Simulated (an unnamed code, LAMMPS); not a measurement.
# Glassy 68SiO2-14MgO-11ZnO-7BaO (mol %) (75 atoms): where an added charge goes, part 2 of 4

Does an extra electron or hole in glassy 68SiO2-14MgO-11ZnO-7BaO (mol %) (75 atoms) stay spread out, or do the atoms trap it?

unnamed code; Kohn-Sham DFT, PBE, PAW (set soft_2), plane waves.

The cell: 19 Si, 4 Mg, 3 Zn, 2 Ba and 47 O. The quench rate of 25 K/ps is orders of magnitude faster than experiment. The network of bonds at the start is that of the classical potential that made the cell. The Brillouin zone is sampled at Γ only, in a cell whose shortest periodic width is 10 Å. No spin–orbit coupling is included.

So far. Step 2 (Single point at the start): The r.m.s. force at the start is 0.85 eV/Å. Step 3 (Relaxation): The relaxation converged after 13 steps, 3.61 eV below its start, with a largest force component of 0.030 eV/Å.

## Step 4: Single point at the relaxed geometry

The electronic structure is read at the final geometry, in a run of its own.

input.yaml

```yaml
crystal:
  lattice:
    - [10.1084, 0.0, 0.0]
    - [0.0, 10.1084, 0.0]
    - [0.0, 0.0, 10.1084]
  atoms:
    - { symbol: Si, position: [0.28197, 0.32218, 0.66292] }
    - { symbol: Si, position: [0.28086, 0.90447, 0.64316] }
    - { symbol: Si, position: [0.18647, 0.61841, 0.63236] }
    - { symbol: Si, position: [0.25223, 0.75298, 0.07721] }
    - { symbol: Si, position: [0.56347, 0.99248, 0.71673] }
    - { symbol: Si, position: [0.80343, 0.71925, 0.86399] }
    [... 63 atom lines left out ...]
    - { symbol: O, position: [0.74369, 0.60936, 0.76138] }
    - { symbol: O, position: [0.04015, 0.42674, 0.95017] }
    - { symbol: O, position: [0.71462, 0.25728, 0.22943] }
    - { symbol: O, position: [0.57441, 0.15279, 0.72117] }
    - { symbol: O, position: [0.60272, 0.92913, 0.1301] }
    - { symbol: O, position: [0.27942, 0.74144, 0.67434] }
kpoints:
  mp_grid: { grid: [1, 1, 1] }
hamiltonian:
  xc: pbe
scf:
  occupations: { method: fixed }
output:
  forces: true
  stress: true
  populations: true
  dos:
    method: { smearing: { sigma: 0.08 } }
    de: 0.1
    projected: { site_lists: { Ba: [Ba], Mg: [Mg], O: [O], Si: [Si], Zn: [Zn] } }
  eigenvalues: true
  write_density: true
  write_potential: true
  volumetric_format: npy
```

The run is started by

```console
$ dft run input.yaml --threads 4 --pin off --max-ram 8192MiB --backend cpu --events-out ev --progress --plain --runs-dir out
```

Numbers of over 12 decimals in the logs are rounded to 6 here.

What it wrote:

```text
[...]
Crystal: 75 atoms, lattice volume = 1032.874 Å³
Basis set: ecut = 420 eV, 20197 PW (Γ), exchange–correlation on 144×144×144 points (8 copies of the dense FFT grid, shifted against one another)
Bands: 302, of which v1, the nominal top of the filled ones, is band 227 counted from 1 (226 counted from 0)
Symmetry: 1 space group operations
[...]
k-points: 1
[...]
SCF iter   1: F=—  HF=-68380.988848 eV  |F-HF|=—  |Δ(HF+E_count)|=         —  Δρ=1.91e-3  dr2=5.00e-2  ethr=1.77e-3  ⟨swp⟩=5.0  Hψ=1158  notcnv=0  defer=73
[...]
SCF iter   9: F=-68380.994193 eV  HF=-68380.994193 eV  |F-HF|=3.03e-8  |Δ(HF+E_count)|=   2.46e-7  Δρ=1.84e-6  dr2=3.75e-8  ethr=2.20e-11  ⟨swp⟩=22.0  Hψ=3068  notcnv=0
SCF 1 converged in 9 iterations: F = -68380.994193 eV  dr2 = 3.75e-8
[...]
SCF converged after 9 iterations
Free energy (F): -68380.994193 eV
[...]
Internal energy: -68380.994193 eV  (E = F + TS)
E sigma→0 (E₀):  -68380.994193 eV
Fermi energy:    4.114764 eV
[...]
--- Forces (eV/Å), atoms counted from 1 ---
  atom   1  Si    -0.00061558     0.00157072    -0.00533073
  atom   2  Si     0.00266363     0.00062149     0.00405805
  atom   3  Si    -0.00937279    -0.00018968     0.00237995
  atom   4  Si    -0.00863477     0.01664692     0.00474298
  atom   5  Si     0.00664461     0.00890650     0.00398481
  atom   6  Si    -0.00443609     0.00777151     0.00483756
  atom   7  Si    -0.00526103     0.01663898    -0.00141022
  atom   8  Si    -0.03002276    -0.00442914    -0.00821249
  atom   9  Si    -0.01153977    -0.00655151    -0.00177128
  atom  10  Si     0.00347104     0.00363881     0.00047343
  atom  11  Si    -0.00229775     0.00241565     0.00223142
  atom  12  Si    -0.00042472    -0.00162978    -0.00273624
  atom  13  Si     0.00133291     0.00650596     0.00269617
  atom  14  Si     0.00346839     0.00387724    -0.00009460
[...]
atom  74  O      0.00317996     0.00691594     0.00356632
  atom  75  O      0.00860066    -0.00242471    -0.00227895
  max |Σ_I F_I| component: 1.34e-4 eV/Å
--- Stress (GPa, compression-positive) ---
       -1.368183      -1.421772      -0.624822
       -1.421772       1.280432      -0.116212
       -0.624822      -0.116211       0.290811
  P = ⅓ Tr σ = 0.0677 GPa (0.677 kbar)
--- Band table (eV) ---
[...]
--- Löwdin populations: 75 sites ---
  site symbol       q [e]
     0     Si      2.3340
     1     Si      2.3171
     2     Si      2.2425
[...]
74      O      6.8012
  spilling = 0.012134 (of n_electrons = 454.000000)
```

Elapsed: 14 s, on 4 threads of Intel Xeon Platinum 8488C (Sapphire Rapids), shared host; peak memory 1.5 GiB; 48 s of CPU time.

Read from the output:

| Item | Value |
| --- | --- |
| free energy | -68380.9942 eV |
| free energy per atom | -911.7466 eV/atom |
| SCF cycles | 9 |
| pressure | 0.06769 GPa |
| r.m.s. force component | 0.00672 eV/Å |
| longest force | 0.03144 eV/Å |
| Fermi energy | 4.115 eV |
| gap (highest filled to lowest empty level) | 3.377 eV |
| spilling of the projection | 0.01213 |

Löwdin charges by element (they lack the spilled electrons, 0.073 e an atom on average):

| element | coordination | atoms | mean charge (e) | spread | least | most |
| --- | --- | --- | --- | --- | --- | --- |
| Ba | all | 2 | 1.87 | 0.0015 | 1.87 | 1.87 |
| Mg | all | 4 | 1.62 | 0.0151 | 1.61 | 1.65 |
| O | all | 47 | -0.888 | 0.115 | -1.08 | -0.777 |
| Si | all | 19 | 1.71 | 0.0383 | 1.65 | 1.78 |
| Zn | all | 3 | 1.49 | 0.0054 | 1.48 | 1.50 |

Density of states as counts of states in windows of 1 eV (from the Fermi level), total and the larger projections:

| from (eV) | to (eV) | total | O p | Si p | Zn d |
| --- | --- | --- | --- | --- | --- |
| -10 | -9 | 8.0 | 5.3 | 0.4 | 0.0 |
| -9 | -8 | 10.8 | 7.3 | 0.9 | 0.1 |
| -8 | -7 | 15.1 | 10.8 | 1.9 | 0.2 |
| -7 | -6 | 25.9 | 17.8 | 3.9 | 2.9 |
| -6 | -5 | 34.2 | 14.8 | 2.2 | 15.7 |
| -5 | -4 | 42.6 | 29.8 | 3.3 | 6.0 |
| -4 | -3 | 49.7 | 42.3 | 2.4 | 2.1 |
| -3 | -2 | 59.0 | 53.8 | 1.4 | 1.4 |
| -2 | -1 | 45.0 | 42.1 | 0.7 | 1.0 |
| -1 | 0 | 19.1 | 18.0 | 0.3 | 0.3 |
| 0 | 1 | 0.6 | 0.5 | 0.0 | 0.0 |
| 1 | 3 | 0.0 | 0.0 | 0.0 | 0.0 |
| 3 | 4 | 2.0 | 0.1 | 0.0 | 0.0 |
| 4 | 5 | 4.0 | 0.5 | 0.4 | 0.0 |

The curve was stored every 0.10 eV, coarse against its broadening of 0.08 eV, so these counts are rough.

With fixed occupations the program's Fermi level is the highest filled level; weight inside the gap is the broadening of levels at its edges.

Between -26 and -10 eV lie 110 more states.

The stored curve holds about 420 of the 454 electrons; the rest, give or take the few that broadening carries across the Fermi level, lie in deeper levels below its range.

The levels nearest the highest filled one (over half full), pooled over k-points and spins:

| level less the highest filled one (eV) | occupation |
| --- | --- |
| -0.686 | 2 |
| -0.520 | 2 |
| -0.489 | 2 |
| -0.425 | 2 |
| -0.221 | 2 |
| 0 | 2 |
| 3.38 | 0 |
| 4.40 | 0 |
| 4.87 | 0 |
| 5.20 | 0 |
| 5.28 | 0 |
| 5.40 | 0 |

Electrostatic potential energy in the ac plane at fractional y = 0.282, with atoms of Si and Mg and Zn and O within 0.2 Å of it. With pseudopotentials it is smooth inside the atoms' cores, unlike the true potential.

Values in eV, 13 rows by 16 columns, each cell a mean:
```
-28   3  10  10   7 -11 -35 -13  -3 -26  -5   5   6   0 -15 -40
-25   3   9  11   1 -11   2   6   9  10  11  11  10   7 -10 -37
  4   7   9   9 -14 -32   2  10   9  10  11  11  11   8 -24 -25
  8   9   7  -2 -21 -11   6   7   1   0   6  10  10   8 -17 -15
  4   3 -17 -16 -39 -22  -7  -5 -32 -39  -8   7   8   2 -15 -13
 -1   4 -11  -1  -2  -7 -39 -24 -27 -34  -9   6   7  -6 -33 -30
  5   9  10  10   9   9  -1   4   5  -2 -27  -7   7   4  -6  -5
  9   9  10  11  11  11  11  11  11   9   0   1   3   7   8   9
 10  10  11  11  10   5 -15  -2  11  10   8   2   2   7  10  10
 10  10  11  10   9  -1 -33 -13  10  11   1 -27  -6   9  10  10
  9  10  10  10   8   7   6   8  10   9   0 -24  -5   8   9   9
  8   9  10  10   8   6   4   6   9   7 -14 -39 -19   1   6   9
  3   8  10   9   6 -10 -34 -12  -1 -25 -20 -32 -16 -27 -18   0
```
Columns run along a (10.1 Å; values clipped at the 3rd and 97th percentile), rows up along c (10.1 Å). Atoms in or near the plane, at fractional coordinates: Si at (0.56, 0.61), Si at (0.97, 0.92), Mg at (0.40, 0.99), Zn at (0.92, 0.58), O at (0.59, 0.99), O at (0.41, 0.57), O at (0.41, 0.28), O at (0.92, 0.77).

Valence density in the ac plane at fractional y = 0.282, with atoms of Si and Mg and Zn and O within 0.2 Å of it. It is the smooth field of the valence electrons, not physical close to the nuclei.

Values in e/Å³, 13 rows by 16 columns, each cell a mean:
```
 0  0  0  0  0  1  8  1  1  4  2  0  0  1  1  0
 0  0  0  0  1  2  0  0  0  0  0  0  0  0  0  0
 0  0  0  0  2  4  1  0  0  0  0  0  0  0  3  3
 0  0  0  0  1  1  0  0  0  0  0  0  0  0  3  2
 0  1  2  1  0  1  1  1  0  0  0  0  0  0  2  2
 0  1  2  1  0  1  5  3  0  0  1  0  0  0 11  7
 0  0  0  0  0  0  1  1  0  1  3  1  0  0  1  1
 0  0  0  0  0  0  0  0  0  0  1  1  0  0  0  0
 0  0  0  0  0  1  3  1  0  0  0  0  0  0  0  0
 0  0  0  0  0  1  4  2  0  0  1  4  1  0  0  0
 0  0  0  0  0  0  0  0  0  0  1  3  1  0  0  0
 0  0  0  0  0  0  0  0  0  0  0  0  0  1  0  0
 0  0  0  0  0  1  8  1  1  4  2  0  1  3  2  0
```
Columns run along a (10.1 Å), rows up along c (10.1 Å). Atoms in or near the plane, at fractional coordinates: Si at (0.56, 0.61), Si at (0.97, 0.92), Mg at (0.40, 0.99), Zn at (0.92, 0.58), O at (0.59, 0.99), O at (0.41, 0.57), O at (0.41, 0.28), O at (0.92, 0.77).

Filled and empty levels are parted by 3.38 eV (at Γ alone); a semilocal functional tends to put such gaps too low. In a disordered cell it changes from sample to sample, and tail or defect levels can set it. Mean Löwdin charges: Ba +1.87, Mg +1.62, O -0.89, Si +1.71, Zn +1.49 e (they miss 1.2 % of the electrons, so they add up to more than the cell's charge).

## Step 5: An extra electron, atoms held

The electron count changes by one with the atoms held: a vertical process, on a uniform background, with spin and a narrow Fermi–Dirac smearing. Its energy against the neutral cell hangs on the program's zero of potential.

input.yaml

```yaml
crystal:
  lattice:
    - [10.1084, 0.0, 0.0]
    - [0.0, 10.1084, 0.0]
    - [0.0, 0.0, 10.1084]
  atoms:
    [... the 75 atom lines of step 4 ...]
total_charge: -1
kpoints:
  mp_grid: { grid: [1, 1, 1] }
hamiltonian:
  xc: pbe
scf:
  occupations: { method: fermi_dirac, width: 0.01 }
  lower_state_search: "off"
output:
  forces: true
  stress: true
  populations: intrinsic
  dos:
    method: { smearing: { sigma: 0.1 } }
    de: 0.1
    projected: { site_lists: { Ba: [Ba], Mg: [Mg], O: [O], Si: [Si], Zn: [Zn] } }
  eigenvalues: true
  write_density: true
  write_potential: true
  volumetric_format: npy
magnetization:
  spin_polarized: true
  initial_magnetization: 1
```

What it wrote:

```text
[...]
Crystal: 75 atoms, lattice volume = 1032.874 Å³
Basis set: ecut = 420 eV, 20197 PW (Γ), exchange–correlation on 144×144×144 points (8 copies of the dense FFT grid, shifted against one another)
Bands: 303, of which v1, the nominal top of the filled ones, is band 228 counted from 1 (227 counted from 0)
Symmetry: 1 space group operations
[...]
k-points: 1
[...]
Starting moments: Σ|m| = 1 μB on 75 of 75 sites
[...]
SCF iter   1: F=—  HF=-68415.309358 eV  |F-HF|=—  |Δ(HF+E_count)|=         —  Δρ=5.03e-2 (↑4.94e-2 ↓5.03e-2)  dr2=1.29e2  dr2_m=4.36e-2  M=1.000 μB ∫|m|=1.017 μB  β_m=1.00  ethr=3.10e-3  ⟨swp⟩=8.0  Hψ=3120  notcnv=0  defer=108
[...]
spin=Collinear: Resta preconditioning applied to the charge; magnetization (m = ρ↑ − ρ↓) channel mixes plain (no charge-response kernel on spin).
SCF iter   2: F=—  HF=-68388.214694 eV  |F-HF|=—  |Δ(HF+E_count)|=         —  Δρ=2.69e-2 (↑2.68e-2 ↓2.69e-2)  dr2=4.81e1  dr2_m=2.72e-3  M=1.000 μB ∫|m|=1.055 μB  β_m=0.30  ethr=3.10e-3  ⟨swp⟩=3.0  Hψ=1126  notcnv=0  defer=139
[...]
SCF iter   8: F=—  HF=-68373.504816 eV  |F-HF|=—  |Δ(HF+E_count)|=   6.46e-3  Δρ=5.19e-4 (↑5.19e-4 ↓4.94e-4)  dr2=4.16e-3  dr2_m=1.22e-3  M=0.904 μB ∫|m|=0.944 μB  β_m=0.30  ethr=2.40e-6  ⟨swp⟩=2.5  Hψ=1057  notcnv=0  defer=138
[...]
spin-set hold released at iteration 8 (site moments contracting): the magnetisation degrees of freedom join the quasi-Newton model from the next iteration; the mixer history was flushed
SCF iter   9: F=—  HF=-68373.508451 eV  |F-HF|=—  |Δ(HF+E_count)|=   3.64e-3  Δρ=3.90e-4 (↑3.90e-4 ↓3.61e-4)  dr2=2.55e-3  dr2_m=6.73e-4  M=0.901 μB ∫|m|=0.940 μB  β_m=0.65  ethr=9.13e-7  ⟨swp⟩=3.5  Hψ=859  notcnv=0  defer=138
[...]
SCF iter  17: F=-68373.516947 eV  HF=-68373.516947 eV  |F-HF|=1.31e-9  |Δ(HF+E_count)|=   8.64e-9  Δρ=5.66e-7 (↑5.66e-7 ↓5.14e-7)  dr2=1.34e-8  dr2_m=2.44e-10  M=0.864 μB ∫|m|=0.902 μB  ethr=1.56e-11  ⟨swp⟩=6.0  Hψ=3392  notcnv=0
SCF 1 converged in 17 iterations: F = -68373.516947 eV  dr2 = 1.34e-8
[...]
SCF converged after 17 iterations
Magnetization: 0.8640 μB (227.9320 up, 227.0680 down)
Absolute magnetization: 0.9026 μB (∫|ρ↑−ρ↓|, with the PAW one-centre terms)
[...]
Per-site moments (μB) at R_I (Å): [(0.00127797, 0.664910), (0.000734842, 0.648929), (0.00165221, 0.664511), (0.00213368, 0.661777), (0.00068772, 0.661516), [...]
Free energy (F): -68373.516947 eV
[...]
Internal energy: -68373.511980 eV  (E = F + TS)
E sigma→0 (E₀):  -68373.514463 eV
Entropy (-TS):   -0.004968 eV (-0.066 meV/atom)
Fermi energy:    7.486191 eV
[...]
--- Forces (eV/Å), atoms counted from 1 ---
  atom   1  Si    -0.18846273    -0.07633676    -0.00042183
  atom   2  Si    -0.10157357     0.03198994     0.05985178
  atom   3  Si    -0.16165553    -0.06120006    -0.03775784
  atom   4  Si    -0.09814444     0.07758590     0.01325919
  atom   5  Si     0.04906979    -0.03901017     0.08085028
  atom   6  Si     0.10913870     0.03153018     0.16870823
  atom   7  Si     0.10899264     0.11003442     0.04578249
  atom   8  Si    -0.12941048    -0.03046584    -0.06520215
  atom   9  Si     0.11649579    -0.00917130    -0.03991382
  atom  10  Si     0.13501530     0.00292603     0.01215598
  atom  11  Si     0.09408441     0.05245423    -0.05862616
  atom  12  Si    -0.03469302     0.04149706     0.02164918
  atom  13  Si     0.23432660     0.00397778    -0.09433182
  atom  14  Si    -0.13195362     0.01541250     0.08542250
[...]
atom  74  O     -0.01393467     0.06763205     0.04152316
  atom  75  O      0.09258446     0.03252352     0.01445860
  max |Σ_I F_I| component: 2.96e-5 eV/Å
--- Stress (GPa, compression-positive) ---
       -0.845010      -1.370634      -0.527030
       -1.370634       1.591607      -0.069331
       -0.527030      -0.069330       0.908098
  P = ⅓ Tr σ = 0.5516 GPa (5.516 kbar)
--- Band table (eV) ---
[...]
--- intrinsic populations: 75 sites ---
  site symbol       q [e]    m [muB]
     0     Si      2.3645     0.0081
     1     Si      2.3460     0.0054
     2     Si      2.2761     0.0111
[...]
74      O      6.9054     0.0025
  spilling = 0.000000 (of n_electrons = 455.000000)
```

The job ended after 33 s (4 threads; peak memory 2.2 GiB; 2.1 min of CPU time).

An extra electron, atoms held: the energy stands 7.48 eV above that of the reference, with a moment of 0.86 μB.

The levels nearest the highest filled one (over half full), pooled over k-points and spins:

| level less the highest filled one (eV) | occupation |
| --- | --- |
| -3.61 | 1 |
| -3.42 | 1 |
| -3.41 | 1 |
| 0 | 0.932 |
| 0.0524 | 0.068 |
| 1.08 | 0 |
| 1.18 | 0 |
| 1.49 | 0 |

Spin density in the ac plane at fractional y = 0.282, with atoms of Si and Mg and Zn and O within 0.2 Å of it.

Values in units of 1e-3 e/Å³, 13 rows by 16 columns, each cell a mean:
```
 1.6  1.0  0.5  0.5  0.5  0.3  0.3  0.3  0.0  0.8  0.4  0.4  0.3  0.5  0.5  0.5
 1.8  1.5  0.7  0.2  0.5  0.5  0.1  0.6  0.4  0.1  0.2  0.4  0.5  0.9  1.9  1.0
 0.4  0.9  0.9  0.3  2.4  4.1  0.0  0.4  0.4  0.3  0.2  0.3  0.4  0.1  1.6  3.7
 0.1  0.2  0.4  1.2  0.8  0.3  0.1  0.5  0.7  0.4  0.3  0.5  0.6  0.3  6.7  8.4
 2.9  0.9  4.5  0.4  1.7  0.5  0.8  0.3  0.5  0.4  0.5  0.8  2.0  3.2  2.0  4.1
 7.2  1.2  3.9  0.3  0.9  0.2  3.2  0.8  0.6  0.4  0.1  0.4  2.4  5.5 -2.2  1.3
 6.9  2.2  0.4  0.3  0.4  0.1  0.0  0.1  0.6  0.1  1.2  0.9  1.1  3.6  5.9  8.5
 2.1  1.5  0.7  0.4  0.3  0.2  0.1  0.2  0.3  0.1  0.1  0.3  0.9  0.4  0.1  1.0
 0.9  0.8  0.5  0.3  0.2  0.1  0.1 -0.1  0.2  0.3  0.3  0.3  0.7  0.6  0.3  0.6
 1.0  0.7  0.5  0.4  0.3  0.3  3.3  0.5  0.1  0.3 -0.2  1.6  1.5  0.5  1.0  1.1
 1.2  0.9  0.6  0.6  0.6  0.3  0.1  0.1  0.3  0.5  0.2  0.7  0.9  0.4  1.0  1.3
 1.3  1.0  0.7  0.6  0.7  0.6  0.5  0.4  0.3  0.3  0.8  0.4  0.2  0.1  0.4  1.0
 1.6  1.0  0.6  0.6  0.8  0.6  0.3  0.1  0.2  3.8  0.9  0.4  0.2  2.8  2.2  0.6
```
Columns run along a (10.1 Å), rows up along c (10.1 Å). Atoms in or near the plane, at fractional coordinates: Si at (0.56, 0.61), Si at (0.97, 0.92), Mg at (0.40, 0.99), Zn at (0.92, 0.58), O at (0.59, 0.99), O at (0.41, 0.57), O at (0.41, 0.28), O at (0.92, 0.77).

[end of part 2 of 4]

[Logs are printed without paths, hosts, clocks, repeated set-up lines and the standing remarks that a program may print on its own settings, such as how far it seeks lower states.]

[Hosts, paths, dates, database ids (printed as entryN), source tags and the programs' standing remarks are cut or masked in the printed files.]
